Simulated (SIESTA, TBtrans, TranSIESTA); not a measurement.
## Green-function transport: 13 atomic layers of Si(001), Si-terminated, between Al(100) leads (relaxed at zero bias, lead layers held)

Wanted: T(E) and the current-voltage curve of 13 atomic layers of Si(001), Si-terminated, between Al(100) leads (relaxed at zero bias, lead layers held). The current runs along the third cell vector; the first and last atoms are layers of the leads.

Calculated with SIESTA 5.4.2, TranSIESTA 5.4.2 and TBtrans 5.4.2; PBE, numerical atomic orbitals (DZP), PseudoDojo norm-conserving files converted to PSML; Green functions with half-infinite leads, in the first sound run; inputs show where later runs differ.

### 1. Starting point

The cell holds 39 atoms: 26 Al and 13 Si. Cell: a = 4.040 Å, b = 4.040 Å, c = 42.585 Å, α = 90.0°, β = 90.0°, γ = 90.0°. Regions: left electrode layer, 8 atoms (8 Al); scattering region, 23 atoms (10 Al and 13 Si); right electrode layer, 8 atoms (8 Al). The structure's axis is c.

### 2. Relaxing the channel

Contact distances set the coupling to the leads, so they are relaxed before any transport step; the lead layers are held so that they stay copies of the electrode cell.

Contents of RELAX.fdf:

```
SystemLabel RELAX
NumberOfAtoms 39
NumberOfSpecies 2
%block ChemicalSpeciesLabel
  1 13 Al
  2 14 Si
%endblock ChemicalSpeciesLabel
LatticeConstant 1.0 Ang
%block LatticeVectors
  4.040000 0.000000 0.000000
  0.000000 4.040000 0.000000
  0.000000 0.000000 42.584746
%endblock LatticeVectors
AtomicCoordinatesFormat Ang
%block AtomicCoordinatesAndAtomicSpecies
  0.000000 0.000000 1.010000 1
  2.020000 2.020000 1.010000 1
  2.020000 0.000000 3.030000 1
  0.000000 2.020000 3.030000 1
  0.000000 0.000000 5.050000 1
  2.020000 2.020000 5.050000 1
  2.020000 0.000000 7.070000 1
  0.000000 2.020000 7.070000 1
  0.000000 0.000000 9.090000 1
  2.020000 2.020000 9.090000 1
  2.020000 0.000000 11.110000 1
  0.000000 2.020000 11.110000 1
  0.000000 0.000000 12.405994 2
  2.020000 0.000000 13.718724 2
  2.020000 2.020000 15.031454 2
  0.000000 2.020000 16.344183 2
  0.000000 0.000000 17.656913 2
  2.020000 0.000000 18.969643 2
  2.020000 2.020000 20.282373 2
  0.000000 2.020000 21.595103 2
  0.000000 0.000000 22.907833 2
  2.020000 0.000000 24.220563 2
  2.020000 2.020000 25.533293 2
  0.000000 2.020000 26.846022 2
  0.000000 0.000000 28.158752 2
  2.020000 0.000000 29.454746 1
  0.000000 2.020000 29.454746 1
  0.000000 0.000000 31.474746 1
  2.020000 2.020000 31.474746 1
  2.020000 0.000000 33.494746 1
  0.000000 2.020000 33.494746 1
  0.000000 0.000000 35.514746 1
  2.020000 2.020000 35.514746 1
  2.020000 0.000000 37.534746 1
  0.000000 2.020000 37.534746 1
  0.000000 0.000000 39.554746 1
  2.020000 2.020000 39.554746 1
  2.020000 0.000000 41.574746 1
  0.000000 2.020000 41.574746 1
%endblock AtomicCoordinatesAndAtomicSpecies
XC.Functional GGA
XC.Authors PBE
PAO.BasisSize DZP
PAO.EnergyShift 0.01 Ry
PAO.SplitNorm 0.15
Mesh.Cutoff 200 Ry
ElectronicTemperature 800 K
Spin non-polarized
MaxSCFIterations 100
SCF.MustConverge false
SCF.DM.Tolerance 0.001
SCF.H.Tolerance 0.01 eV
SCF.Mixer.Method Pulay
SCF.Mixer.Weight 0.05
SCF.Mixer.History 10
WriteMullikenPop 1
%block kgrid.MonkhorstPack
  3 0 0 0.0
  0 3 0 0.0
  0 0 1 0.0
%endblock kgrid.MonkhorstPack
MD.TypeOfRun Broyden
MD.Steps 20
MD.MaxForceTol 0.08 eV/Ang
MD.MaxDispl 0.15 Ang
Geometry.Must.Converge false
WriteForces true
WriteMDXmol true
%block Geometry.Constraints
  atom [1 -- 8]
  atom [32 -- 39]
%endblock Geometry.Constraints
```

On the command line:

```bash
$ OMP_NUM_THREADS=1 mpirun -n 4 siesta RELAX.fdf > relax.out
```

The log of the run:

```text
[set-up: chosen lines alone; mixer, timer, moment and ruler lines and repeats of a warning are left out throughout]
                           *  WELCOME TO SIESTA  *
reinit: Reading from file RELAX.fdf
reinit: System Label: RELAX
%block PAO.Basis                 # Define Basis set
# WARNING: This information might be incomplete!
Al                    2                    # Species label, number of l-shells
 n=3   0   2                         # n, l, Nzeta
   6.130      4.449
   1.000      1.000
 n=3   1   2 P   1                   # n, l, Nzeta, Polarization, NzetaPol
   7.969      5.883
   1.000      1.000
Si                    2                    # Species label, number of l-shells
 n=3   0   2                         # n, l, Nzeta
   5.392      3.847
   1.000      1.000
 n=3   1   2 P   1                   # n, l, Nzeta, Polarization, NzetaPol
   6.844      4.952
   1.000      1.000
%endblock PAO.Basis
siesta: System type = bulk
initatomlists: Number of atoms, orbitals, and projectors:     39   507   702
redata: Spin configuration                          = none
redata: Mesh Cutoff                                 =   200.0000 Ry
redata: Max. number of SCF Iter                     =      100
Total number of electrons:   130.000000
siesta: k-grid: Number of k-points = 5
  [ 1 -- 8 ]
  [ 32 -- 39 ]
                        Begin Broyden opt. move =      0
Attempting to read DM from file... Failed...
InitMesh: MESH = 36 x 36 x 384 = 497664
InitMesh: Mesh cutoff (required, used) =   200.000   219.454 Ry
[...]
iscf     Eharris(eV)        E_KS(eV)     FreeEng(eV)     dDmax    Ef(eV) dHmax(eV)
   scf:    1    -3037.997694    -3125.836510    -3126.069523  1.747175 -4.703121 10.242816
   scf:    2    -3039.214313    -3102.117161    -3102.359824  0.017414 -4.548625 36.514001
   scf:    3    -3110.497905    -3126.350175    -3126.587292  0.020118 -4.634803 10.584235
   scf:    4    -3128.509732    -3128.065643    -3128.301092  0.008039 -4.626112  2.223624
   scf:    5    -3128.026247    -3128.193187    -3128.435998  0.006310 -4.601588  1.850257
   scf:    6    -3128.251781    -3128.237317    -3128.478329  0.000874 -4.605465  1.210439
   scf:    7    -3128.225653    -3128.254885    -3128.493443  0.001548 -4.611457  0.842010
   scf:    8    -3128.306722    -3128.303454    -3128.544950  0.006326 -4.600305  0.607163
   scf:    9    -3128.297978    -3128.322283    -3128.561722  0.007004 -4.603162  0.954412
   scf:   10    -3128.197767    -3128.306827    -3128.550732  0.006523 -4.590706  1.441283
   scf:   11    -3128.346356    -3128.328942    -3128.572106  0.000852 -4.592337  0.931564
   scf:   12    -3128.316760    -3128.339962    -3128.580704  0.000652 -4.598353  0.523425
[... 104 or more further cycles, with the geometry moves between them ...]
   scf:   12    -3129.135349    -3129.132883    -3129.386032  0.000166 -4.612310  0.239788
   scf:   13    -3129.133785    -3129.134096    -3129.387158  0.000146 -4.612922  0.040591
   scf:   14    -3129.134049    -3129.134092    -3129.387194  0.000060 -4.612853  0.007234
SCF Convergence by DM+H criterion
max |DM_out - DM_in|         :     0.0000598471
max |H_out - H_in|      (eV) :     0.0072336815
SCF cycle converged after 14 iterations
[...]
siesta: E_KS(eV) =            -3129.1341
[...]
Max    0.094330    constrained
[...]
Begin Broyden opt. move =      7
[...]
InitMesh: MESH = 36 x 36 x 384 = 497664
InitMesh: Mesh cutoff (required, used) =   200.000   219.454 Ry
[...]
iscf     Eharris(eV)        E_KS(eV)     FreeEng(eV)     dDmax    Ef(eV) dHmax(eV)
   scf:    1    -3100.548901    -3119.635676    -3119.888444  0.014309 -4.586553 21.982184
   scf:    2   440788.917279   144418.447633   144418.268138  7.863491-11.209551**********
   scf:    3    -4234.825626    -3125.965707    -3126.219109  7.860629 -4.615144 13.652238
   scf:    4    -3127.658901    -3128.800924    -3129.055218  0.007615 -4.612204  4.224287
   scf:    5    -3129.114936    -3129.122104    -3129.375493  0.003705 -4.613322  0.815383
   scf:    6    -3129.140193    -3129.137528    -3129.390930  0.000847 -4.612743  0.093932
   scf:    7    -3129.138533    -3129.138258    -3129.391651  0.000231 -4.612779  0.036591
   scf:    8    -3129.138512    -3129.138440    -3129.391776  0.000099 -4.612915  0.041287
   scf:    9    -3129.138555    -3129.138530    -3129.391874  0.000084 -4.612976  0.009972
SCF Convergence by DM+H criterion
max |DM_out - DM_in|         :     0.0000837396
max |H_out - H_in|      (eV) :     0.0099715296
SCF cycle converged after 9 iterations
[...]
siesta: E_KS(eV) =            -3129.1385
[...]
Max    0.074180    constrained
[...]
outcoor: Relaxed atomic coordinates (Ang):
[...]
siesta: Final energy (eV):
siesta:  Band Struct. =   -1207.266785
siesta:       Kinetic =    1138.634559
siesta:       Hartree =     142.173181
siesta:         Edftu =       0.000000
siesta:       Eso     =       0.000000
siesta:    Ext. field =       0.000000
siesta:         Exch. =   -1131.911552
siesta:         Corr. =    -178.652052
siesta:     Bulk bias =       0.000000
siesta:   Exch.-corr. =   -1310.563604
siesta:  Ion-electron =   -1294.245396
siesta:       Ion-ion =   -1805.137270
siesta:       Ekinion =       0.000000
siesta: D3 dispersion =       0.000000
siesta:         Total =   -3129.138530
siesta:         Fermi =      -4.612976
[...]
WARNING: BASIS_ENTHALPY and BASIS_HARRIS_ENTHALPY files are deprecated. They will be removed in future releases.
[...]
Job completed
Job completed
```

Run time: 19 min. Hardware: 4 MPI ranks of Intel Xeon Platinum 8259CL at 2.50GHz (Skylake/Cascade Lake), shared host; peak memory 1.4 GiB.

Relaxation path:

```tsv
step	energy less that of the first step (eV)
1	0.0000
2	-0.3244
3	-0.6941
4	-0.6906
5	-0.7611
6	-0.7678
7	-0.7872
```

The atoms that moved most (Å):

```tsv
atom	dx	dy	dz	length
Si25	0.000	0.000	-0.169	0.169
Si13	0.000	0.000	0.169	0.169
Al27	0.000	0.000	0.160	0.160
Al11	0.000	0.000	-0.157	0.157
Al28	0.000	0.000	0.119	0.119
Al9	0.000	0.000	-0.105	0.105
Si14	0.000	0.000	0.104	0.104
Si24	0.000	0.000	-0.103	0.103
```

The relaxed structure:

```xyz
39
Lattice="4.0400 0.0000 0.0000 0.0000 4.0400 0.0000 0.0000 0.0000 42.5847" Properties=species:S:1:pos:R:3 pbc="T T T"
Al    0.0000    0.0000    1.0100
Al    2.0200    2.0200    1.0100
Al    2.0200    0.0000    3.0300
Al    0.0000    2.0200    3.0300
Al    0.0000    0.0000    5.0500
Al    2.0200    2.0200    5.0500
Al    2.0200    0.0000    7.0700
Al    0.0000    2.0200    7.0700
Al    0.0000    0.0000    8.9848
Al    2.0200    2.0200    9.0580
Al    2.0200    0.0000   10.9527
Al    0.0000    2.0200   11.0276
Si    0.0000    0.0000   12.5747
Si    2.0200    0.0000   13.8227
Si    2.0200    2.0200   15.0879
Si    0.0000    2.0200   16.3659
Si    0.0000    0.0000   17.6630
Si    2.0200    0.0000   18.9710
Si    2.0200    2.0200   20.2825
Si    0.0000    2.0200   21.5938
Si    0.0000    0.0000   22.9016
Si    2.0200    0.0000   24.1984
Si    2.0200    2.0200   25.4766
Si    0.0000    2.0200   26.7429
Si    0.0000    0.0000   27.9899
Al    2.0200    0.0000   29.5399
Al    0.0000    2.0200   29.6147
Al    0.0000    0.0000   31.5933
Al    2.0200    2.0200   31.5178
Al    2.0200    0.0000   33.5533
Al    0.0000    2.0200   33.5248
Al    0.0000    0.0000   35.5147
Al    2.0200    2.0200   35.5147
Al    2.0200    0.0000   37.5347
Al    0.0000    2.0200   37.5347
Al    0.0000    0.0000   39.5547
Al    2.0200    2.0200   39.5547
Al    2.0200    0.0000   41.5747
Al    0.0000    2.0200   41.5747
```

This step gave:

| Item | Value |
| --- | --- |
| free energy | -3129.3919 eV |
| Fermi energy | -4.613 eV |
| orbitals | 507 |
| largest force component on a free atom | 0.07418 eV/Å |
| geometry steps | 8 |

The path lists 7 of the run's 8 geometries; the energy of the last one is missing from the table. From the first geometry to the last the energy changes by -0.792 eV.

### 3. Bulk run of the lead

This step: PBE, numerical atomic orbitals (DZP), PseudoDojo norm-conserving files converted to PSML; periodic bulk run (SIESTA 5.4.2).

System of this step: principal layer of the lead. The cell holds 8 atoms: 8 Al. Cell: a = 4.040 Å, b = 4.040 Å, c = 8.080 Å, α = 90.0°, β = 90.0°, γ = 90.0°. The structure's axis is c.

The half-infinite leads enter through self-energies, which come from the Hamiltonian of one bulk principal layer. This run also gives the lead's Fermi level, to which the junction is matched.

Contents of ELEC.fdf:

```
SystemLabel ELEC
NumberOfAtoms 8
NumberOfSpecies 2
%block ChemicalSpeciesLabel
  1 13 Al
  2 14 Si
%endblock ChemicalSpeciesLabel
LatticeConstant 1.0 Ang
%block LatticeVectors
  4.040000 0.000000 0.000000
  0.000000 4.040000 0.000000
  0.000000 0.000000 8.080000
%endblock LatticeVectors
AtomicCoordinatesFormat Ang
%block AtomicCoordinatesAndAtomicSpecies
  0.000000 0.000000 1.010000 1
  2.020000 2.020000 1.010000 1
  2.020000 0.000000 3.030000 1
  0.000000 2.020000 3.030000 1
  0.000000 0.000000 5.050000 1
  2.020000 2.020000 5.050000 1
  2.020000 0.000000 7.070000 1
  0.000000 2.020000 7.070000 1
%endblock AtomicCoordinatesAndAtomicSpecies
XC.Functional GGA
XC.Authors PBE
PAO.BasisSize DZP
PAO.EnergyShift 0.01 Ry
PAO.SplitNorm 0.15
Mesh.Cutoff 250 Ry
ElectronicTemperature 300 K
Spin non-polarized
MaxSCFIterations 200
SCF.MustConverge true
SCF.DM.Tolerance 0.0001
SCF.H.Tolerance 0.001 eV
SCF.Mixer.Method Pulay
SCF.Mixer.Weight 0.05
SCF.Mixer.History 10
WriteMullikenPop 1
%block kgrid.MonkhorstPack
  6 0 0 0.0
  0 6 0 0.0
  0 0 12 0.0
%endblock kgrid.MonkhorstPack
Diag.ParallelOverK true
TS.HS.Save true
TS.DE.Save true
```

On the command line:

```bash
$ OMP_NUM_THREADS=1 mpirun -n 4 siesta ELEC.fdf > main.lead.out
```

The log of the run:

```text
[set-up: chosen lines alone; mixer, timer, moment and ruler lines and repeats of a warning are left out throughout]
                           *  WELCOME TO SIESTA  *
reinit: Reading from file ELEC.fdf
reinit: System Label: ELEC
%block PAO.Basis                 # Define Basis set
# WARNING: This information might be incomplete!
Al                    2                    # Species label, number of l-shells
 n=3   0   2                         # n, l, Nzeta
   6.130      4.449
   1.000      1.000
 n=3   1   2 P   1                   # n, l, Nzeta, Polarization, NzetaPol
   7.969      5.883
   1.000      1.000
Si                    2                    # Species label, number of l-shells
 n=3   0   2                         # n, l, Nzeta
   5.392      3.847
   1.000      1.000
 n=3   1   2 P   1                   # n, l, Nzeta, Polarization, NzetaPol
   6.844      4.952
   1.000      1.000
%endblock PAO.Basis
siesta: System type = bulk
initatomlists: Number of atoms, orbitals, and projectors:      8   104   144
redata: Spin configuration                          = none
redata: Mesh Cutoff                                 =   250.0000 Ry
redata: Max. number of SCF Iter                     =      200
Total number of electrons:    24.000000
siesta: k-grid: Number of k-points = 240
Attempting to read DM from file... Failed...
InitMesh: MESH = 40 x 40 x 80 = 128000
InitMesh: Mesh cutoff (required, used) =   250.000   270.931 Ry
[...]
iscf     Eharris(eV)        E_KS(eV)     FreeEng(eV)     dDmax    Ef(eV) dHmax(eV)
   scf:    1     -481.147453     -503.927967     -503.934784  1.649031 -4.636095  0.067310
   scf:    2     -503.929776     -503.928872     -503.935676  0.001825 -4.638046  0.063763
   scf:    3     -503.944681     -503.936962     -503.943513  0.031350 -4.674438  0.000718
   scf:    4     -503.936961     -503.936961     -503.943513  0.000088 -4.674454  0.000393
SCF Convergence by DM+H criterion
max |DM_out - DM_in|         :     0.0000877022
max |H_out - H_in|      (eV) :     0.0003925771
SCF cycle converged after 4 iterations
[...]
siesta: E_KS(eV) =             -503.9370
[...]
Max    0.000000    constrained
[...]
siesta: Final energy (eV):
siesta:  Band Struct. =    -218.886643
siesta:       Kinetic =     184.733381
siesta:       Hartree =       0.758934
siesta:         Edftu =       0.000000
siesta:       Eso     =       0.000000
siesta:    Ext. field =       0.000000
siesta:         Exch. =    -201.165648
siesta:         Corr. =     -34.619771
siesta:     Bulk bias =       0.000000
siesta:   Exch.-corr. =    -235.785419
siesta:  Ion-electron =    -168.999285
siesta:       Ion-ion =    -284.644571
siesta:       Ekinion =       0.000000
siesta: D3 dispersion =       0.000000
siesta:         Total =    -503.936961
siesta:         Fermi =      -4.674454
[...]
WARNING: BASIS_ENTHALPY and BASIS_HARRIS_ENTHALPY files are deprecated. They will be removed in future releases.
[...]
Mulliken Atomic Populations:
Atom #   charge [q] valence [e]  Species
     1    -0.000000    3.000000  Al
     2     0.000000    3.000000  Al
     3    -0.000000    3.000000  Al
     4     0.000000    3.000000  Al
     5    -0.000000    3.000000  Al
     6     0.000000    3.000000  Al
     7    -0.000000    3.000000  Al
     8     0.000000    3.000000  Al
--------------------
 Total     0.000000
[...]
Job completed
Job completed
```

Wall time 34 s (4 MPI ranks); peak memory 0.89 GiB.

Numbers from this step:

| Item | Value |
| --- | --- |
| free energy | -503.9435 eV |
| Fermi energy | -4.674 eV |
| orbitals | 104 |
| largest coupling past the next principal layer | 0 eV |

SIESTA lists orbital radii in bohr. The longest on the lead's atoms, 7.97 bohr, is 4.22 Å, so two such orbitals overlap up to 8.43 Å; the nearest atoms of layers two apart are 10.30 Å apart. The projectors of the pseudopotentials let the Hamiltonian reach a little farther than the overlap.

A principal layer may touch only the next one. The stored Hamiltonian has no element past the next layer.

[end of part 1 of 3]

[Logs are printed without paths, hosts, clocks, repeated set-up lines and the standing remarks that a program may print on its own settings, such as how far it seeks lower states.]

[Hosts, paths, dates, database ids (printed as entryN), source tags and the programs' standing remarks are cut or masked in the printed files.]

[The hand estimate by Mott's formula is printed only where it lies within 25 % of the full integral.]
